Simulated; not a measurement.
# Simulated STM of Rh(111)-(2x2)-Mn surface alloy, part 3 of 4

What would an STM show on Rh(111)-(2x2)-Mn surface alloy at several biases?

Plane-wave DFT, PBEsol, built-in PAW (the session's first sound run).

So far, work function, upper face (eV): step 2 (relaxation) 5.10; step 3 (band densities for the images) 5.09.

### Step 4. Another functional: hamiltonian.xc = "rpbe"

This step: plane-wave DFT, RPBE, built-in PAW; Tersoff-Hamann images, but for the change named below.

The geometry is kept and the functional is RPBE; other changes against the main runs: but for the change named below files.

File input.yaml:

```yaml
crystal:
  lattice:
    - [5.374011537, 0.0, 0.0]
    - [2.6870057685, 4.6540305113, 0.0]
    - [0.0, 0.0, 23.8817930688]
  atoms:
    - { symbol: Rh, position: [0.0, 0.0, 0.3559196739] }
    - { symbol: Rh, position: [0.0, 0.5, 0.3559196739] }
    - { symbol: Rh, position: [0.5, 0.0, 0.3559196739] }
    - { symbol: Rh, position: [0.5, 0.5, 0.3559196739] }
    - { symbol: Rh, position: [0.1666666667, 0.1666666667, 0.4477859343] }
    - { symbol: Rh, position: [0.1666666667, 0.6666666667, 0.4477859343] }
    - { symbol: Rh, position: [0.6666666667, 0.1666666667, 0.4477859343] }
    - { symbol: Rh, position: [0.6666666667, 0.6666666667, 0.4477859343] }
    - { symbol: Rh, position: [0.3338092552, 0.3338092552, 0.5378198948] }
    - { symbol: Rh, position: [0.3338092552, 0.8323814896, 0.5378198948] }
    - { symbol: Rh, position: [0.8323814896, 0.3338092552, 0.5378198948] }
    - { symbol: Rh, position: [0.8333333333, 0.8333333333, 0.5379902402] }
    - { symbol: Rh, position: [-0.0008800461, -0.0008800461, 0.6272314539] }
    - { symbol: Rh, position: [-0.0008800461, 0.5017600922, 0.6272314539] }
    - { symbol: Rh, position: [0.5017600922, -0.0008800461, 0.6272314539] }
    - { symbol: Mn, position: [0.5, 0.5, 0.6286719934], spin: 3.5 }
magnetization:
  spin_polarized: true
kpoints:
  mp_grid: { grid: [12, 12, 1] }
hamiltonian:
  xc: rpbe
scf:
  occupations: { method: fermi_dirac, width: 0.05 }
  convergence: { dr2_threshold: 1.0e-09 }
  n_extra_bands: 31
efield:
  axis: 3
  dipole_correction: true
  ramp_position: 0.97
  ramp_width: 0.06
output:
  band_densities: [{ e_range: [-0.5, 0] }, { e_range: [0, 0.5] }]
  write_potential: true
  write_density: true
  volumetric_format: npy
```

The run is started by

```bash
$ dft run input.yaml --threads 4 --pin off --max-ram 12288MiB --backend cpu --events-out ev --progress --plain --runs-dir out
```

Numbers of over 12 decimals in the logs are rounded to 6 here.

The log of the run:

```text
[...]
Crystal: 16 atoms, lattice volume = 597.303 Å³
Basis set: ecut = 420 eV, 11581 PW (Γ)
Bands: 166, of which v1, the nominal top of the filled ones, is band 135 counted from 1 (134 counted from 0)
Symmetry: 6 space group operations
k-points: 19 of 144 (time reversal used)
[...]
Starting moments: Σ|m| = 3.5 μB on 1 of 16 sites
[...]
SCF iter   1: F=—  HF=-100059.659309 eV  |F-HF|=—  |Δ(HF+E_count)|=         —  Δρ=3.26e-2 (↑3.26e-2 ↓3.14e-2)  dr2=3.06e1  dr2_m=2.17e-1  M=3.475 μB ∫|m|=4.185 μB  β_m=1.00  ethr=3.10e-3  p=-0.000 e·Å  D=-3.45e-7 V/Å  ΔV_dip=0.00 eV  dr2_dipole=2.53e0  V_vac-E_F(+/−)=5.80/5.80 eV  ⟨swp⟩=8.1  Hψ=27028  notcnv=0  defer=68
[...]
SCF iter  21: F=-100053.846919 eV  HF=-100053.846919 eV  |F-HF|=9.75e-10  |Δ(HF+E_count)|=  5.53e-10  Δρ=2.50e-7 (↑2.50e-7 ↓1.74e-7)  dr2=8.99e-10  dr2_m=1.37e-10  M=2.774 μB ∫|m|=5.120 μB  ethr=1.00e-12  p=0.028 e·Å  D=8.61e-3 V/Å  ΔV_dip=-0.21 eV  dr2_dipole=1.35e-10  V_vac-E_F(+/−)=4.78/4.98 eV  ⟨swp⟩=12.3  Hψ=23651  notcnv=0
SCF 1 converged in 21 iterations: F = -100053.846919 eV  dr2 = 8.99e-10
[...]
SCF converged after 21 iterations
Magnetization: 2.7736 μB (136.3868 up, 133.6132 down)
Absolute magnetization: 5.1101 μB (∫|ρ↑−ρ↓|, with the PAW one-centre terms)
[...]
Per-site moments (μB) at R_I (Å): [(-0.010149, 1.108390), (-0.010149, 1.108390), (-0.010149, 1.108390), (-0.079411, 1.108390), (-0.174594, 1.094772), (-0.041065, 1.093168), (-0.041065, 1.093168), (-0.041065, 1.093168), (-0.080978, 1.090268), (-0.080978, 1.090268), (-0.080978, 1.090268), (-0.065931, 1.085393), (-0.099465, 1.085393), (-0.099465, 1.085393), (-0.099465, 1.085393), (3.636625, 1.099186)]
Free energy (F): -100053.846919 eV
[...]
Internal energy: -100053.638182 eV  (E = F + TS)
E sigma→0 (E₀):  -100053.742551 eV
Entropy (-TS):   -0.208737 eV (-13.046 meV/atom)
Fermi energy:    5.068202 eV
Dipole field:    D = 0.008621 V/Å  (p = 0.028457 e·Å, saw-weighted, corrected)
Work function:   Φ+ = 4.7780 eV   Φ− = 4.9839 eV
[...]
--- Band table (eV; the first three rows and the last of 38) ---
  k-point 0 ↑: bands = [... 131 lower, 5.4003, 5.4003, 5.5105, 5.5105, 5.5110, 5.6000, 5.6000, 5.6599, ... 27 higher]
  k-point 1 ↑: bands = [... 131 lower, 5.3671, 5.3747, 5.4195, 5.4646, 5.4751, 5.5481, 5.5659, 5.5777, ... 27 higher]
  k-point 2 ↑: bands = [... 131 lower, 5.1988, 5.2057, 5.2827, 5.2863, 5.3504, 5.4252, 5.4486, 5.4513, ... 27 higher]
  k-point 18 ↓: bands = [... 131 lower, 4.8435, 4.9197, 4.9243, 4.9545, 5.0561, 5.1009, 5.1801, 5.2774, ... 27 higher]
--- Band densities, each state counted as filled ---
  window                                       electrons  max residual (eV)  cut levels
  e_range: [-0.5, 0]                 5.416667 + 6.027778             2.6e-6           0
  e_range: [0, 0.5]                  7.722222 + 6.583333             1.5e-4           0
```

Wall time 5.4 min (4 threads of Intel Xeon Platinum 8259CL at 2.50GHz (Skylake/Cascade Lake), shared host); peak memory 4.8 GiB.

Numbers from this step:

- energy at zero smearing: -100053.7426 eV
- total moment: 2.774 μB
- work function, upper face: 4.778 eV
- work function, lower face: 4.984 eV
- dipole along the normal: 0.02846 e·Å
- decay constant at -0.5 V: 1.175 Å⁻¹
- decay constant at +0.5 V: 1.097 Å⁻¹
- step between the vacuum levels: -0.2059 eV

Tip height over the top atom over a1 and a2. Constant current at the density 7.698e-04 e/Å^3, sample bias -0.5 V.

Values in Å, 12 rows by 16 columns, each cell a mean:
```
2.61 2.60 2.56 2.51 2.48 2.48 2.51 2.56 2.60 2.61 2.60 2.57 2.55 2.55 2.57 2.59
2.58 2.57 2.55 2.51 2.46 2.44 2.45 2.49 2.54 2.57 2.57 2.57 2.55 2.54 2.55 2.56
2.54 2.53 2.51 2.47 2.43 2.40 2.39 2.40 2.44 2.48 2.51 2.53 2.54 2.55 2.55 2.55
2.56 2.53 2.49 2.45 2.41 2.37 2.35 2.35 2.38 2.41 2.45 2.49 2.53 2.56 2.57 2.57
2.60 2.57 2.51 2.46 2.40 2.36 2.34 2.33 2.34 2.35 2.38 2.43 2.49 2.55 2.59 2.61
2.61 2.59 2.55 2.48 2.42 2.37 2.34 2.33 2.33 2.33 2.35 2.39 2.45 2.51 2.57 2.60
2.59 2.58 2.56 2.51 2.45 2.40 2.36 2.34 2.33 2.33 2.34 2.36 2.39 2.45 2.51 2.56
2.53 2.54 2.53 2.51 2.47 2.43 2.39 2.37 2.35 2.35 2.35 2.36 2.39 2.42 2.46 2.50
2.48 2.48 2.48 2.48 2.48 2.47 2.46 2.44 2.42 2.40 2.40 2.40 2.43 2.45 2.47 2.48
2.50 2.48 2.46 2.46 2.48 2.50 2.52 2.52 2.50 2.47 2.45 2.45 2.47 2.50 2.52 2.52
2.57 2.54 2.50 2.47 2.48 2.52 2.56 2.58 2.58 2.56 2.53 2.51 2.52 2.55 2.57 2.58
2.61 2.58 2.54 2.50 2.48 2.51 2.55 2.59 2.61 2.60 2.58 2.55 2.54 2.56 2.59 2.61
```
Columns: a1 from 0 to 0.944; rows upwards: a2 from 0 to 0.944.

Tip height over the top atom over a1 and a2. Constant current at the density 7.186e-04 e/Å^3, sample bias -0.5 V, tip polarisation 0.4 along the up spin.

Ten even steps from '_' (2.37 Å) to '@' (2.62 Å):
```
@@@@%%**++==++**%%@@@@@@##******##@@
%%%%%%**++----++**%%%%%%##********##
####**++==--::--==++**####****++****
****++==--::....::--==++************
**++==--::..______..::--==++********
##**==--..____________..--==**######
%%##++--..______________..--++##%%@@
@@%%**==::________________::==**%%@@
@@@@%%++--..______________..--++%%@@
@@@@%%**==::________________::==**%%
%%%%%%**++--..______________..--++**
********++--::..____________..::--++
++++++++++==----::..______..::----==
++========++++++==--::....::--==++++
**++======++******++==------==++****
%%**++====++**%%%%%%**++====++**%%%%
@@%%**++==++**%%@@@@%%##**++**##%%@@
@@@@%%**++++**%%@@@@@@%%##****##%%@@
```
Columns: a1 from 0 to 0.944; rows upwards: a2 from 0 to 0.944.

Tip height over the top atom over a1 and a2. Constant current at the density 9.706e-04 e/Å^3, sample bias +0.5 V.

Ten even steps from '_' (2.19 Å) to '@' (2.64 Å):
```
@@@@@@%%##**##%%@@@@@@@@%%##**##%%@@
%%@@%%%%##****##%%%%@@%%%%##****##%%
##%%%%##**++++++**##%%%%####******##
######****++====++****######********
####****++==------==++****##########
####**++==--::::::::--==++**####%%%%
%%%%##**==--::..__..::--==**##%%%%@@
@@@@%%**++--::..____..::--++**%%@@@@
@@@@%%##**==::..______..::==**##%%@@
@@@@@@%%**++--::________::--++**%%@@
%%@@%%%%##++==--::......::--==++##%%
##%%%%####**++==--::::::::--==++**##
**######******++++==------==++++****
************####****++====++****####
####******####%%%%##****++****##%%%%
%%%%##****##%%%%@@%%%%##****##%%%%@@
@@@@%%##**##%%@@@@@@@@%%######%%@@@@
@@@@%%##****##%%@@@@@@%%########%%@@
```
Columns: a1 from 0 to 0.944; rows upwards: a2 from 0 to 0.944.

Tip height over the top atom over a1 and a2. Constant current at the density 9.294e-04 e/Å^3, sample bias +0.5 V, tip polarisation 0.4 along the up spin.

Ten even steps from '0' (2.24 Å) to '9' (2.64 Å):
```
998765678999866689
898765567898866668
788764446788766566
677654334567766666
666543222345666666
776543211234567788
887542100012457889
998643100001346899
998753200000235789
998764210000124678
888764321000123467
777765432211223456
666665544332334455
665566666544445666
765556777765556777
876556788887667888
987666789998767899
998766789998766789
```
Columns: a1 from 0 to 0.944; rows upwards: a2 from 0 to 0.944.

Site moment by atom:

| atom | site moment (μB) |
| --- | --- |
| Rh1 | -0.01 |
| Rh2 | -0.01 |
| Rh3 | -0.01 |
| Rh4 | -0.08 |
| Rh5 | -0.17 |
| Rh6 | -0.04 |
| Rh7 | -0.04 |
| Rh8 | -0.04 |
| Rh9 | -0.08 |
| Rh10 | -0.08 |
| Rh11 | -0.08 |
| Rh12 | -0.07 |
| Rh13 | -0.10 |
| Rh14 | -0.10 |
| Rh15 | -0.10 |
| Mn16 | 3.64 |

The work function comes to 4.78 eV, -0.31 eV from the first level.

### Step 5. Another functional: hamiltonian.xc = "r2scan"

This step: plane-wave DFT, r2SCAN, built-in PAW; Tersoff-Hamann images, but for the change named below.

The geometry is kept and the functional is r2SCAN; other changes against the main runs: but for the change named below files and cutoff 420 → 500.

input.yaml, as its differences from that of step 4:

```diff
@@ -27,3 +27,3 @@
 hamiltonian:
-  xc: rpbe
+  xc: r2scan
 scf:
```

The log of the run:

```text
[...]
Crystal: 16 atoms, lattice volume = 597.303 Å³
Basis set: ecut = 500 eV, 15123 PW (Γ), exchange–correlation on 160×160×720 points (64 copies of the dense FFT grid, shifted against one another)
Bands: 166, of which v1, the nominal top of the filled ones, is band 135 counted from 1 (134 counted from 0)
Symmetry: 6 space group operations
k-points: 19 of 144 (time reversal used)
[...]
Starting moments: Σ|m| = 3.5 μB on 1 of 16 sites
[...]
SCF iter   1: F=—  HF=-100131.311246 eV  |F-HF|=—  |Δ(HF+E_count)|=         —  Δρ=3.14e-2 (↑3.14e-2 ↓3.02e-2)  dr2=2.71e1  dr2_τ=1.53e-1  dr2_m=3.68e-1  M=3.634 μB ∫|m|=4.309 μB  β_m=1.00  ethr=3.10e-3  p=0.000 e·Å  D=1.82e-6 V/Å  ΔV_dip=-0.00 eV  dr2_dipole=2.10e0  V_vac-E_F(+/−)=6.11/6.11 eV  ⟨swp⟩=8.1  Hψ=27054  notcnv=0  defer=47
[...]
SCF iter  49: F=-100127.102151 eV  HF=-100127.102151 eV  |F-HF|=4.66e-10  |Δ(HF+E_count)|=    0.00e0  Δρ=9.56e-8 (↑5.81e-8 ↓9.56e-8)  dr2=1.08e-10  dr2_τ=2.70e-12  dr2_m=2.49e-11  M=1.074 μB ∫|m|=8.298 μB  ethr=1.00e-12  p=0.033 e·Å  D=1.00e-2 V/Å  ΔV_dip=-0.24 eV  dr2_dipole=1.81e-13  V_vac-E_F(+/−)=4.91/5.15 eV  ⟨swp⟩=4.4  Hψ=15833  notcnv=0
SCF 1 converged in 49 iterations: F = -100127.102151 eV  dr2 = 1.08e-10
[...]
at 7 of the mixer's solves, the last at iteration 27, it left a direction of its history that read negative out of its fit and stepped the other way along it
[...]
this state was not tested for a lower state beside it, because the mixer in use, unlike msr1, does not test its closes by its own steps (another_mixer; see scf.mixing.algorithm and scf.lower_state_search)
SCF converged after 49 iterations
an eigenvalue changed by more than its tolerance at an iteration that met the thresholds in force, so the SCF went on 2 times, its first undamped step at iteration 46: the last check found none over its tolerance
Magnetization: 1.0735 μB (135.5368 up, 134.4632 down)
Absolute magnetization: 8.2778 μB (∫|ρ↑−ρ↓|, with the PAW one-centre terms)
[...]
Per-site moments (μB) at R_I (Å): [(-0.396892, 1.108390), (-0.396892, 1.108390), (-0.396892, 1.108390), (-0.544247, 1.108390), (-0.447647, 1.094772), (-0.242135, 1.093168), (-0.242135, 1.093168), (-0.242135, 1.093168), (-0.052261, 1.090268), (-0.052261, 1.090268), (-0.052261, 1.090268), (-0.039487, 1.085393), (0.0078122, 1.085393), (0.0078122, 1.085393), (0.0078122, 1.085393), (3.993741, 1.099186)]
Free energy (F): -100127.102151 eV
[...]
Internal energy: -100126.913481 eV  (E = F + TS)
E sigma→0 (E₀):  -100127.007816 eV
Entropy (-TS):   -0.188671 eV (-11.792 meV/atom)
Fermi energy:    4.871881 eV
Dipole field:    D = 0.010008 V/Å  (p = 0.033034 e·Å, saw-weighted, corrected)
Work function:   Φ+ = 4.9119 eV   Φ− = 5.1509 eV
[...]
--- Band table (eV; the first three rows and the last of 38) ---
  k-point 0 ↑: bands = [... 131 lower, 5.3034, 5.3356, 5.3628, 5.3628, 5.3746, 5.5070, 5.5070, 5.5451, ... 27 higher]
  k-point 1 ↑: bands = [... 131 lower, 5.2355, 5.2696, 5.2853, 5.3375, 5.3698, 5.4151, 5.4618, 5.4754, ... 27 higher]
  k-point 2 ↑: bands = [... 131 lower, 5.0066, 5.0742, 5.1339, 5.1564, 5.2182, 5.3056, 5.3997, 5.4004, ... 27 higher]
  k-point 18 ↓: bands = [... 131 lower, 4.5347, 4.5630, 4.6321, 4.7153, 4.8045, 4.8239, 4.9328, 5.0343, ... 27 higher]
--- Band densities, each state counted as filled ---
  window                                       electrons  max residual (eV)  cut levels
  e_range: [-0.5, 0]                 5.229167 + 5.666667             2.0e-6           0
  e_range: [0, 0.5]                  6.437500 + 5.868056             3.7e-4           0
```

Wall time 20 min (4 threads); peak memory 6.8 GiB; 75 min of CPU time.

Numbers from this step:

```yaml
energy_at_zero_smearing: -100127.0078 eV
total_moment: 1.074 μB
work_function_upper_face: 4.912 eV
work_function_lower_face: 5.151 eV
dipole_along_the_normal: 0.03303 e·Å
decay_constant_at_minus_0p5_v: 1.226 Å⁻¹
decay_constant_at_plus_0p5_v: 1.157 Å⁻¹
step_between_the_vacuum_levels: -0.2390 eV
```

Tip height over the top atom over a1 and a2. Constant current at the density 7.216e-04 e/Å^3, sample bias -0.5 V.

Ten even steps from '0' (2.27 Å) to '9' (2.61 Å):
```
99986666899999888899
99886656688999888889
88876555567888888888
88776544456778888888
87765433334567788888
87765432123456778888
88764321111234678899
98765321000123567899
99875421000012457899
99876431000001346789
99986532100001235689
88886543110001134568
77776654321111234566
66766655433222334556
66666666554433445566
66555666666554556666
76655667887766667788
87765677898877777889
98766667899988778899
99876667899998888899
```
Columns: a1 from 0 to 0.95; rows upwards: a2 from 0 to 0.95.

Tip height over the top atom over a1 and a2. Constant current at the density 6.851e-04 e/Å^3, sample bias -0.5 V, tip polarisation 0.4 along the up spin.

Ten even steps from '0' (2.29 Å) to '9' (2.62 Å):
```
99986666899998777789
99886555688998776778
88876544567888776677
77765443445677776667
76655432234556677777
76654321112345667777
87654211001124567888
98754210000012457899
99865310000001356899
99875421000001245789
99986431000000134689
89886542100000124568
78876543211001123456
66766654432111234456
66666665544322344556
66555666665544455666
76655667887655556788
88765678898876667889
99866668999987667899
99876667899998777899
```
Columns: a1 from 0 to 0.95; rows upwards: a2 from 0 to 0.95.

Tip height over the top atom over a1 and a2. Constant current at the density 9.533e-04 e/Å^3, sample bias +0.5 V.

Values in Å, 12 rows by 16 columns, each cell a mean:
```
2.61 2.61 2.58 2.53 2.49 2.50 2.54 2.58 2.61 2.61 2.58 2.53 2.49 2.50 2.54 2.58
2.56 2.57 2.56 2.52 2.47 2.45 2.47 2.51 2.56 2.57 2.56 2.53 2.49 2.47 2.49 2.52
2.51 2.52 2.51 2.49 2.44 2.40 2.39 2.42 2.47 2.50 2.52 2.52 2.50 2.49 2.48 2.49
2.53 2.51 2.49 2.45 2.40 2.35 2.32 2.32 2.36 2.40 2.45 2.48 2.51 2.53 2.54 2.54
2.59 2.56 2.52 2.46 2.39 2.33 2.28 2.26 2.28 2.32 2.38 2.44 2.50 2.55 2.58 2.60
2.63 2.60 2.56 2.50 2.41 2.34 2.28 2.24 2.23 2.26 2.31 2.38 2.46 2.53 2.58 2.62
2.61 2.61 2.58 2.53 2.46 2.39 2.33 2.28 2.25 2.25 2.28 2.33 2.40 2.47 2.53 2.58
2.55 2.56 2.55 2.53 2.48 2.44 2.39 2.35 2.31 2.30 2.31 2.34 2.39 2.43 2.48 2.52
2.50 2.51 2.51 2.50 2.49 2.48 2.47 2.44 2.41 2.38 2.38 2.39 2.43 2.46 2.48 2.49
2.52 2.50 2.48 2.48 2.50 2.52 2.54 2.54 2.52 2.48 2.46 2.46 2.49 2.52 2.54 2.54
2.59 2.55 2.51 2.48 2.50 2.54 2.58 2.60 2.59 2.56 2.52 2.50 2.51 2.55 2.58 2.60
2.63 2.60 2.56 2.51 2.50 2.53 2.58 2.62 2.63 2.60 2.56 2.52 2.51 2.54 2.58 2.62
```
Columns: a1 from 0 to 0.95; rows upwards: a2 from 0 to 0.95.

Tip height over the top atom over a1 and a2. Constant current at the density 8.871e-04 e/Å^3, sample bias +0.5 V, tip polarisation 0.4 along the up spin.

Ten even steps from '0' (2.25 Å) to '9' (2.63 Å):
```
99987667899998766789
99987656789998766678
88876555567888766667
77776544456777766666
66665433334566666666
76655432223455667777
87654321111234567888
98765321000123567899
99875421000012457899
99976431000001346799
99986532100001235689
89887543210001234578
78877654321111234567
66666655433222334556
66556666554433445566
66555667766554556677
76555567887765567788
88655568899876667899
99866668999987667899
99876667899998767899
```
Columns: a1 from 0 to 0.95; rows upwards: a2 from 0 to 0.95.

Site moment by atom:

| atom | site moment (μB) |
| --- | --- |
| Rh1 | -0.40 |
| Rh2 | -0.40 |
| Rh3 | -0.40 |
| Rh4 | -0.54 |
| Rh5 | -0.45 |
| Rh6 | -0.24 |
| Rh7 | -0.24 |
| Rh8 | -0.24 |
| Rh9 | -0.05 |
| Rh10 | -0.05 |
| Rh11 | -0.05 |
| Rh12 | -0.04 |
| Rh13 | 0.01 |
| Rh14 | 0.01 |
| Rh15 | 0.01 |
| Mn16 | 3.99 |

The work function comes to 4.91 eV, -0.18 eV from the first level.

[end of part 3 of 4]

[Logs are printed without paths, hosts, clocks, repeated set-up lines and the standing remarks that a program may print on its own settings, such as how far it seeks lower states.]

[Hosts, paths, dates, database ids (printed as entryN), source tags and the programs' standing remarks are cut or masked in the printed files.]
